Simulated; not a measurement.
## 1T-HgClBr under 1T-NiS2, AC: gap against applied field, fitted and tested on a withheld row

System: 1T-HgClBr under 1T-NiS2, AC, 1 Br, 1 Hg, 1 Cl, 2 S and 1 Ni in the cell. Cell as run: a = 3.536, b = 3.536, c = 27.164 Å, angles 90.0, 90.0, 120.0°, 6 atoms. From the study “Stack of 1T-HgClBr under 1T-NiS2, shifted by two thirds of the diagonal in a perpendicular field”.

Method: plane-wave DFT, PBE-D3(BJ), built-in PAW; response to a field along the normal, atoms held. The program's warnings: xc potential rough in thin density. Semilocal functionals give gaps that are too small, and excitons are not included. The main runs have no spin polarisation; a magnetic state could lie lower and would change these results. Spin-orbit coupling is left out, which matters for the bands of elements this heavy.

The smaller of the gaps on the path and on the k-mesh, counted as 0 under 0.03 eV.

Computed values, one withheld:

| applied field (V/Å) | gap (eV) |
| --- | --- |
| -0.2 | 0.3356 |
| -0.1 | 0.3365 |
| 0 | 0.3374 |
| 0.1 | 0.3384 |
| 0.2 | ? |
| 0.35 | 0.3408 |

What gap should the row at applied field = 0.2 V/Å hold? Fit a suitable law to the other rows.

**Law.** A field shifts band edges to first order where they sit on different layers and to second order through mixing, so the gap is fitted as a parabola in the field. In symbols, E_g = c0 + c1 F + c2 F², with gap in eV.

**Fit.** Least squares on 5 rows gives c0 = 0.337429, c1 = 0.0093489 and c2 = 8.4710e-4.

| applied field (V/Å) | computed | fit | computed − fit |
| --- | --- | --- | --- |
| -0.2 | 0.3356 | 0.33559 | 0.00001 |
| -0.1 | 0.3365 | 0.33650 | 0.00000 |
| 0 | 0.3374 | 0.33743 | -0.00003 |
| 0.1 | 0.3384 | 0.33837 | 0.00003 |
| 0.35 | 0.3408 | 0.34080 | 0.00000 |

The linear term is 0.00935 eV per V/Å and the quadratic one 8.5e-4 eV per (V/Å)².

**Prediction.** At applied field = 0.2 V/Å the law predicts 0.33933 eV. The computed value is 0.3393 eV, within one unit of its last digit of the prediction. The row lies between fitted rows, so this is an interpolation. The miss is of the size of the rounding of the printed values.

Measured cost of this study's runs, whether or not they are used above (PBE-D3(BJ), NiHgS2BrCl, 6 atoms, k-mesh 18×18×1, cutoff 420 eV), all on 4 threads of Intel Xeon 6975P-C (Granite Rapids), shared host:

| run | runs | wall time |
| --- | --- | --- |
| SCF, bands and DOS | 2 | 18 to 19 s each |
| SCF and bands | 4 | 12 s each |

[Hosts, paths, dates, database ids (printed as entryN), source tags and the programs' standing remarks are cut or masked in the printed files.]

[Maps of the electrostatic potential energy from the program leave out the sawtooth potential of an applied field or a dipole correction, so their vacuum need not be flat; planar profiles and work functions include it.]
